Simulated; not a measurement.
ZrSe2/ZrSe2 (1T bilayer), computed twice by G0W0.

The cell holds 6 atoms: 2 Zr and 4 Se. Cell: a = 3.758 Å, b = 3.758 Å, c = 42.800 Å, α = 90.0°, β = 90.0°, γ = 120.0°. Regions: layer 1 (ZrSe2), 3 atoms (1 Zr and 2 Se); layer 2 (ZrSe2), 3 atoms (1 Zr and 2 Se). Vacuum lies along c.

```xyz
6
Lattice="3.7578 0.0000 0.0000 -1.8789 3.2544 0.0000 0.0000 0.0000 42.8000" Properties=species:S:1:pos:R:3
Zr    0.0000    0.0000   18.0874
Se    0.0000    2.1696   19.6721
Se    1.8789    1.0848   16.4954
Zr    1.8789    1.0848   24.7126
Se    0.0000    0.0000   26.3046
Se    0.0000    2.1696   23.1279
```

The structure was relaxed with PBE-D3(BJ). The runs that relaxed it are not among those shown.

The first (start PBE, 6×6×1 mesh, 771 empty bands, screening to 75 eV, PAW set soft_1 files; 4 threads of Arm Neoverse V1, shared host) gave, on its mesh: starting gap 0.29 eV, G0W0 gap 0.98 eV, mean of 1 + 4πα/V (set by the cell height) 5.41, 16 min.

Q: The second changes empty bands from 771 to 312 and screening cutoff (eV) from 75.0 to 41. What does it give?

It gave: starting gap 0.29 eV, G0W0 gap 0.88 eV, mean of 1 + 4πα/V (set by the cell height) 5.45, 2.8 min. The G0W0 gap moves by −0.09 eV, +0.00 eV from the start and −0.09 eV from the correction. Σc changes by +0.30 eV at the valence top and +0.21 eV at the conduction bottom, and Σx − Vxc between them by +0.00 eV.

Limits: not at the basis limit; coarse mesh for a sheet; no spin-orbit coupling.

[Paths, hosts, dates, memory and timing lines, banners, echoed tables and standing remarks are left out of the program output.]

[Logs are printed without paths, hosts, clocks, repeated set-up lines and the standing remarks that a program may print on its own settings, such as how far it seeks lower states.]

[Runs of the session that timed out or met a known fault of the program may be left out.]

[Cells called generated may have been cut or substituted from an entry of the Crystallography Open Database or the Materials Project.]

[Hosts, paths, dates, database ids (printed as entryN), source tags and the programs' standing remarks are cut or masked in the printed files.]
